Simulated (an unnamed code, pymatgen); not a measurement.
# What cell gives these lines?

The list is the powder pattern of one crystalline phase, taken with Cu Kα (mean) X-rays, λ = 1.54184 Å. It contains Ru, Sc and B.

Simulated with pymatgen: kinematic powder X-ray diffraction, neutral independent atoms without anomalous dispersion, Lorentz-polarisation factor of an unpolarised beam without monochromator; isotropic B of 1.06 Å² (Ru), 1.71 Å² (Sc) and 2.22 Å² (B). Listed are lines of intensity 1 or more between 0° and 130°.

```csv
2θ (°),I
19.590,14.5
27.843,23.6
34.275,100.0
39.785,53.4
44.719,7.7
49.256,8.9
57.526,29.2
61.378,3.8
65.093,3.6
68.700,26.9
72.220,8.2
75.671,1.6
79.071,3.9
85.766,3.4
89.087,2.1
92.404,2.0
95.729,8.9
99.074,9.2
102.451,1.7
105.872,1.1
112.908,7.7
116.561,1.0
120.333,3.3
124.258,9.4
```

**Task.** Index the lines, give the cell and say what the absences tell of the space group.

Take 1/d² = (2 sin θ/λ)² for each line. The values are whole multiples N of one number, 0.048699 Å⁻², so the metric is cubic with N = h² + k² + l².

```
2θ (°)  1/d² (Å⁻²)   N       hkl  a = d√N (Å)
19.590     0.04870   1       100       4.5315
27.843     0.09740   2       110       4.5315
34.275     0.14610   3       111       4.5315
39.785     0.19480   4       200       4.5314
44.719     0.24350   5       210       4.5314
49.256     0.29220   6       211       4.5314
57.526     0.38959   8       220       4.5315
61.378     0.43829   9  221, 300       4.5315
65.093     0.48699  10       310       4.5315
68.700     0.53570  11       311       4.5314
72.220     0.58440  12       222       4.5314
75.671     0.63309  13       320       4.5315
79.071     0.68180  14       321       4.5314
85.766     0.77919  16       400       4.5315
89.087     0.82790  17  322, 410       4.5314
92.404     0.87659  18  411, 330       4.5315
95.729     0.92528  19       331       4.5315
99.074     0.97398  20       420       4.5315
```

(The table shows the first 18 lines; the rest index alike.) Cell: a = 4.5315 Å; volume 93.0 Å³.

In the true structure no condition holds for general hkl: the lattice is primitive. The space group sets no further condition on zones or rows. Absences alone leave P23, Pm-3, P432, P-43m and Pm-3m; intensities must choose among them.

The lines alone don't give the cell's content. In the model, 1 formula unit of Sc3BRu fills the cell, 18.6 Å³ a site, density 4.40 g/cm³.

The structure behind the pattern is Sc3BRu in Pm-3m (no. 221):

| site | atom | x | y | z |
| --- | --- | --- | --- | --- |
| 1a | Ru | 0 | 0 | 0 |
| 3c | Sc | 1/2 | 1/2 | 0 |
| 1b | B | 1/2 | 1/2 | 1/2 |

A made-up structure: cell and coordinates come from a PBE relaxation of a made-up starting structure.

Measured cost of the runs behind these results (Sc3BRu), all on 4 threads of Arm Neoverse V2, shared host:

| program | run | level | atoms | k-mesh | cutoff | wall time |
| --- | --- | --- | --- | --- | --- | --- |
| pymatgen | X-ray powder pattern | – | – | – | – | 1.3 s |
| unnamed code | cell relaxation | PBE | 5 | 6×6×6 | 420 eV | 3.7 s |

[Logs are printed without paths, hosts, clocks, repeated set-up lines and the standing remarks that a program may print on its own settings, such as how far it seeks lower states.]

[A formula made up here can match a known compound.]
